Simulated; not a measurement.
# What other settings do to the phonons of Y2C monolayer, part 2 of 2

Wanted: the effect of changed and faulty phonon settings on Y2C monolayer.

DFT PBEsol, scalar-relativistic, plane waves, PAW.

So far, highest frequency on the path or at a solved wavevector (cm⁻¹): step 3 (the dispersion) 503.

**5. Test: Fermi-Dirac smearing 0.25 eV**

The change under test: Fermi-Dirac smearing 0.25 eV. Smearing changes how the states near the Fermi level or the gap screen a displacement. Against the base run the input also has a 2×2×1 q mesh.

Input file input.yaml:

```yaml
crystal:
  lattice:
    - [3.501497109, 0.0, 0.0]
    - [-1.7507485545, 3.0323854477, 0.0]
    - [0.0, 0.0, 28.6]
  atoms:
    - { symbol: C, position: [0.0, 0.0, 0.3496503497] }
    - { symbol: "Y", position: [0.3333333333, 0.6666666667, 0.3966000098] }
    - { symbol: "Y", position: [0.6666666667, 0.3333333333, 0.3027006896] }
  periodic: [true, true, false]
kpoints:
  mp_grid: { grid: [18, 18, 1] }
hamiltonian:
  xc: pbesol
scf:
  occupations: { method: fermi_dirac, width: 0.25 }
output:
  eigenvalues: true
phonons:
  method: dfpt
  qmesh: [2, 2, 1]
  temperatures: { t_max: 1000, t_step: 50 }
  qpath:
    path:
      - [0.0, 0.0, 0.0]
      - [0.5, 0.0, 0.0]
      - [0.33333333, 0.33333333, 0.0]
      - [0.0, 0.0, 0.0]
    npoints: 10
```

Started as:

```console
$ dft run input.yaml --threads 8 --pin off --max-ram 14336MiB --backend cpu --events-out ev --progress --plain --runs-dir out
```

Numbers of over 12 decimals in the logs are rounded to 6 here.

Log:

```text
[...]
band count auto-derived: 20 (N_el = 26.0; filled up to band 13; 17 by the electrons, moments and atoms)
[...]
Crystal: 3 atoms, lattice volume = 303.672 Å³
Basis set: ecut = 420 eV, 5885 PW (Γ), exchange–correlation on 48×48×384 points (8 copies of the dense FFT grid, shifted against one another)
Bands: 20, of which v1, the nominal top of the filled ones, is band 13 counted from 1 (12 counted from 0)
Symmetry: 12 space group operations
k-points: 37 of 324 (irreducible under 6 space group operations, time reversal used)
[...]
SCF iter   1: F=—  HF=-7837.042135 eV  |F-HF|=—  |Δ(HF+E_count)|=         —  Δρ=5.18e-3  dr2=1.69e-1  ethr=1.77e-3  ⟨swp⟩=9.2  Hψ=5220  notcnv=0
[...]
SCF iter  11: F=-7837.015631 eV  HF=-7837.015631 eV  |F-HF|=1.09e-11  |Δ(HF+E_count)|=  7.08e-10  Δρ=1.61e-8  dr2=6.72e-13  ethr=1.00e-12  ⟨swp⟩=12.7  Hψ=4936  notcnv=0
SCF 1 converged in 11 iterations: F = -7837.015631 eV  dr2 = 6.72e-13
[...]
SCF converged after 11 iterations
Free energy (F): -7837.015631 eV
[...]
Internal energy: -7836.411300 eV  (E = F + TS)
E sigma→0 (E₀):  -7836.713466 eV
Entropy (-TS):   -0.604331 eV (-201.444 meV/atom)
Fermi energy:    -3.822742 eV
[...]
--- Band table (eV; the first three rows and the last of 37) ---
  k-point 0: bands = [... 9 lower, -7.8675, -5.3589, -5.3589, -4.8927, -4.1152, -2.5388, -1.7164, -1.7164, ... 3 higher]
  k-point 1: bands = [... 9 lower, -7.7962, -5.5680, -5.3442, -4.7062, -4.1054, -2.5015, -1.8967, -1.6566, ... 3 higher]
  k-point 2: bands = [... 9 lower, -7.5922, -5.8979, -5.3061, -4.4422, -4.0677, -2.4425, -2.2687, -1.4841, ... 3 higher]
  k-point 36: bands = [... 9 lower, -6.2315, -6.2315, -5.4913, -3.1412, -3.1412, -3.1142, -2.0544, -0.3382, ... 3 higher]
  ° read free of the cell's end (the report's vacuum.weakly_bound_levels)
[...]
ASR residual: 8.722e-4 → 0.000e0 eV/Å²; symmetrization residual: 2.066e-6 eV/Å²
[...]
ASR residual per site (eV/Å²): 1.63e-4 8.72e-4 8.70e-4
  Γ frequencies (cm⁻¹): 0.00 0.00 0.00 135.80 135.80 207.82 351.18 403.86 403.86
--- Phonons (arbitrary-q DFPT): 2 irreducible q on the 2×2×1 mesh ---
[...]
interpolated dispersion: 31 rows × 9 modes
[...]
```

The job ended after 2.1 min (8 threads of Arm Neoverse V1, shared host; peak memory 1.8 GiB).

Numbers from this step:

```yaml
sum_rule_residual_before_enforcement: 8.72e-4 eV/Å²
highest_frequency_on_the_path_or_at_a_solved_wavevector: 494.5 cm⁻¹
highest_optical_mode_at_the_zone_centre_no_lo_to_term: 403.9 cm⁻¹
lowest_optical_zone_centre_mode: 135.8 cm⁻¹
lowest_mode_on_the_q_mesh_acoustic_modes_at_gamma_apart: 124.5 cm⁻¹
heat_capacity_at_300_k: 21.97 J/(mol atoms K)
vibrational_entropy_at_300_k: 28.23 J/(mol atoms K)
edges_of_the_widest_gap_between_branches_on_path_and_mesh: 207.8, 351.2 cm⁻¹
```

Frequencies (cm⁻¹) solved at each irreducible wavevector; negative means imaginary. Frequencies by wavevector, by row:

| q in reciprocal lattice units | star | mode 1 | mode 2 | mode 3 | mode 4 | mode 5 | mode 6 | mode 7 | mode 8 | mode 9 |
| --- | --- | --- | --- | --- | --- | --- | --- | --- | --- | --- |
| 0 0 0 | 1 | 0 | 0 | 0 | 135.8 | 135.8 | 207.8 | 351.2 | 403.9 | 403.9 |
| 0 -0.5 0 | 3 | 124.5 | 130.4 | 135.8 | 141.8 | 187.3 | 201 | 376.6 | 399.1 | 494.5 |

Patterns of degenerate modes are one choice out of their space. Modes at Γ, with each element's share of the kinetic energy:

| mode | frequency (cm⁻¹) | symmetry | C % | Y % |
| --- | --- | --- | --- | --- |
| 1 | 0.0 | acoustic | 6 | 94 |
| 2 | 0.0 | acoustic | 6 | 94 |
| 3 | 0.0 | acoustic | 6 | 94 |
| 4 | 135.8 | Eg | 0 | 100 |
| 5 | 135.8 | Eg | 0 | 100 |
| 6 | 207.8 | A1g | 0 | 100 |
| 7 | 351.2 | A2u | 94 | 6 |
| 8 | 403.9 | Eu | 94 | 6 |
| 9 | 403.9 | Eu | 94 | 6 |

With Fermi-Dirac smearing 0.25 eV the modes at Γ move by up to 89.3 cm⁻¹.

**6. Test: Gaussian smearing 0.3 eV**

The change under test: Gaussian smearing 0.3 eV. Smearing changes how the states near the Fermi level or the gap screen a displacement. Against the base run the input also has a 2×2×1 q mesh.

input.yaml: that of step 5 with these lines changed.

```diff
@@ -15,3 +15,3 @@
 scf:
-  occupations: { method: fermi_dirac, width: 0.25 }
+  occupations: { method: gaussian, width: 0.3 }
 output:
```

Log:

```text
[...]
Crystal: 3 atoms, lattice volume = 303.672 Å³
Basis set: ecut = 420 eV, 5885 PW (Γ), exchange–correlation on 48×48×384 points (8 copies of the dense FFT grid, shifted against one another)
Bands: 17, of which v1, the nominal top of the filled ones, is band 13 counted from 1 (12 counted from 0)
Symmetry: 12 space group operations
k-points: 37 of 324 (irreducible under 6 space group operations, time reversal used)
[...]
SCF iter   1: F=—  HF=-7836.791503 eV  |F-HF|=—  |Δ(HF+E_count)|=         —  Δρ=4.88e-3  dr2=1.43e-1  ethr=1.77e-3  ⟨swp⟩=8.7  Hψ=4516  notcnv=0
[...]
SCF iter  11: F=-7836.769644 eV  HF=-7836.769644 eV  |F-HF|=3.64e-12  |Δ(HF+E_count)|=  3.86e-10  Δρ=2.84e-8  dr2=3.27e-12  ethr=1.00e-12  ⟨swp⟩=12.6  Hψ=4788  notcnv=0
SCF 1 converged in 11 iterations: F = -7836.769644 eV  dr2 = 3.27e-12
[...]
SCF converged after 11 iterations
Free energy (F): -7836.769644 eV
[...]
Internal energy: -7836.629885 eV  (E = F + TS)
E sigma→0 (E₀):  -7836.699765 eV
Entropy (-TS):   -0.139759 eV (-46.586 meV/atom)
Fermi energy:    -3.868778 eV
[...]
--- Band table (eV; the first three rows and the last of 37) ---
  k-point 0: bands = [... 9 lower, -7.9394, -5.4226, -5.4226, -4.9640, -4.1837, -2.6140, -1.7985, -1.7985]
  k-point 1: bands = [... 9 lower, -7.8681, -5.6335, -5.4078, -4.7759, -4.1741, -2.5768, -1.9781, -1.7386]
  k-point 2: bands = [... 9 lower, -7.6639, -5.9642, -5.3691, -4.5116, -4.1368, -2.5192, -2.3477, -1.5658]
  k-point 36: bands = [... 9 lower, -6.2940, -6.2940, -5.5574, -3.2221, -3.2221, -3.1941, -2.1314, -0.4129]
[...]
ASR residual: 8.249e-5 → 0.000e0 eV/Å²; symmetrization residual: 8.003e-7 eV/Å²
[...]
ASR residual per site (eV/Å²): 8.25e-5 2.16e-5 2.35e-5
  Γ frequencies (cm⁻¹): 0.00 0.00 0.00 135.19 135.19 207.48 303.29 410.33 410.33
--- Phonons (arbitrary-q DFPT): 2 irreducible q on the 2×2×1 mesh ---
[...]
interpolated dispersion: 31 rows × 9 modes
[...]
```

Run time: 2.2 min. Hardware: 8 threads; peak memory 1.7 GiB; 16 min of CPU time.

This step gave:

* sum-rule residual before enforcement: 8.25e-5 eV/Å²
* highest frequency on the path or at a solved wavevector: 497.7 cm⁻¹
* mean frequency: 232.3 cm⁻¹
* highest optical mode at the zone centre (no LO-TO term): 410.3 cm⁻¹
* lowest optical zone-centre mode: 135.2 cm⁻¹
* lowest mode on the q mesh (acoustic modes at Γ apart): 122.1 cm⁻¹
* zero-point energy per atom: 43.2 meV
* heat capacity at 300 K: 21.98 J/(mol atoms K)
* vibrational entropy at 300 K: 28.28 J/(mol atoms K)
* edges of the widest gap between branches, on path and mesh: 207.5, 303.3 cm⁻¹

Frequencies (cm⁻¹) solved at each irreducible wavevector; negative means imaginary. Frequencies by wavevector, by row:

| q in reciprocal lattice units | star | mode 1 | mode 2 | mode 3 | mode 4 | mode 5 | mode 6 | mode 7 | mode 8 | mode 9 |
| --- | --- | --- | --- | --- | --- | --- | --- | --- | --- | --- |
| 0 0 0 | 1 | 0 | 0 | 0 | 135.2 | 135.2 | 207.5 | 303.3 | 410.3 | 410.3 |
| 0 -0.5 0 | 3 | 122.1 | 129.3 | 135 | 141.9 | 187.2 | 199.6 | 381.9 | 402.6 | 497.7 |

Patterns of degenerate modes are one choice out of their space. Modes at Γ, with each element's share of the kinetic energy:

| mode | frequency (cm⁻¹) | symmetry | C % | Y % |
| --- | --- | --- | --- | --- |
| 1 | 0.0 | acoustic | 6 | 94 |
| 2 | 0.0 | acoustic | 6 | 94 |
| 3 | 0.0 | acoustic | 6 | 94 |
| 4 | 135.2 | Eg | 0 | 100 |
| 5 | 135.2 | Eg | 0 | 100 |
| 6 | 207.5 | A1g | 0 | 100 |
| 7 | 303.3 | A2u | 94 | 6 |
| 8 | 410.3 | Eu | 94 | 6 |
| 9 | 410.3 | Eu | 94 | 6 |

With Gaussian smearing 0.3 eV the modes at Γ move by up to 41.4 cm⁻¹.

**7. Outcome**

| Quantity | Value |
| --- | --- |
| highest optical mode at the zone centre (no LO-TO term), base | 415 cm⁻¹ |
| lowest optical zone-centre mode, base | 135 cm⁻¹ |
| highest optical mode at the zone centre (no LO-TO term), Fermi-Dirac smearing 0.25 eV | 404 cm⁻¹ |
| lowest optical zone-centre mode, Fermi-Dirac smearing 0.25 eV | 136 cm⁻¹ |
| highest optical mode at the zone centre (no LO-TO term), Gaussian smearing 0.3 eV | 410 cm⁻¹ |
| lowest optical zone-centre mode, Gaussian smearing 0.3 eV | 135 cm⁻¹ |

What this shows: Of the tests that ran, the largest move (317.2 cm⁻¹) comes with a larger cell. With a larger cell the modes at Γ move by up to 317.2 cm⁻¹, and the result is not to be trusted. With Fermi-Dirac smearing 0.25 eV the modes at Γ move by up to 89.3 cm⁻¹. With Gaussian smearing 0.3 eV the modes at Γ move by up to 41.4 cm⁻¹. With no gap, or one that is small against the smearing, the frequencies hang on the k mesh and the smearing, most of all near Kohn anomalies. In a sheet or slab the interpolated bending branch near Γ is rough, since the rotational sum rule isn't imposed. A phonon run warned that its eigensolver left some bands unconverged in a pass. The starting cell was built on a prototype and not taken from a measurement. These are harmonic frequencies at zero temperature: anharmonic shifts, linewidths and thermal expansion are left out.

[Logs are printed without paths, hosts, clocks, repeated set-up lines and the standing remarks that a program may print on its own settings, such as how far it seeks lower states.]

[Hosts, paths, dates, database ids (printed as entryN), source tags and the programs' standing remarks are cut or masked in the printed files.]
